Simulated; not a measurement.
# Calculated records

### Random alloy of the bcc W-Ti line, x = 0.875 (64 atoms): geometry optimisation

The cell holds 64 atoms: 56 Ti and 8 W. Its edges and angles: a = 12.778 Å, b = 12.814 Å, c = 6.684 Å, α = 90.9°, β = 90.3°, γ = 90.1°. It derives from W (bcc W-Ti) and Ti, repeated 4×4×2. bcc W-Ti: 64 atoms, 56 of 64 W sites given to Ti at random, cell and internal coordinates interpolated linearly between the end members (Vegard's rule), displaced by a Gaussian of 0.02 Å. Lattice constants are starting values near those of PBE; then relaxed.

```
method                          : Kohn-Sham DFT, PBE, PAW (set soft_2), plane waves
program                         : unnamed code
settings of one run             : cutoff 420 eV, 2×2×3 k-mesh, Fermi-Dirac occupations, smearing width 0.1 eV, threads 8, repeats 1×1×1, PAW set soft 2
cost                            : 4 runs, 29 min in all on 8 threads of Arm Neoverse V2, shared host (the runs of this entry)
notes                           : The program’s warnings: slots ram shed. 317 levels are partly filled, by over 2 % (on the run’s k-points), as in a metal. The host structure and its lattice constant were typed by rule, without a check against the phase diagram. Spin–orbit coupling is left out, which matters for the levels of the heavy elements.
energy change in the relaxation : -44.98 meV/atom
r.m.s. displacement             : 0.195 Å
largest displacement            : 0.402 Å
free energy per atom            : -3485.2955 eV/atom
density                         : 6.3 g/cm³
pressure                        : -0.0009286 GPa
r.m.s. force component          : 0.00581 eV/Å
wall time of the 4 DFT runs     : 29 min
```

Relaxation lowers the energy by 45.0 meV/atom and moves atoms by 0.20 Å r.m.s.; the r.m.s. force component goes from 0.29 to 0.0058 eV/Å. Displacements are taken in the final cell, so they leave out its strain. By the final cutoffs no bond was broken or made. The cell grew by 0.4 % in volume.

[Logs are printed without paths, hosts, clocks, repeated set-up lines and the standing remarks that a program may print on its own settings, such as how far it seeks lower states.]

[Hosts, paths, dates, database ids (printed as entryN), source tags and the programs' standing remarks are cut or masked in the printed files.]
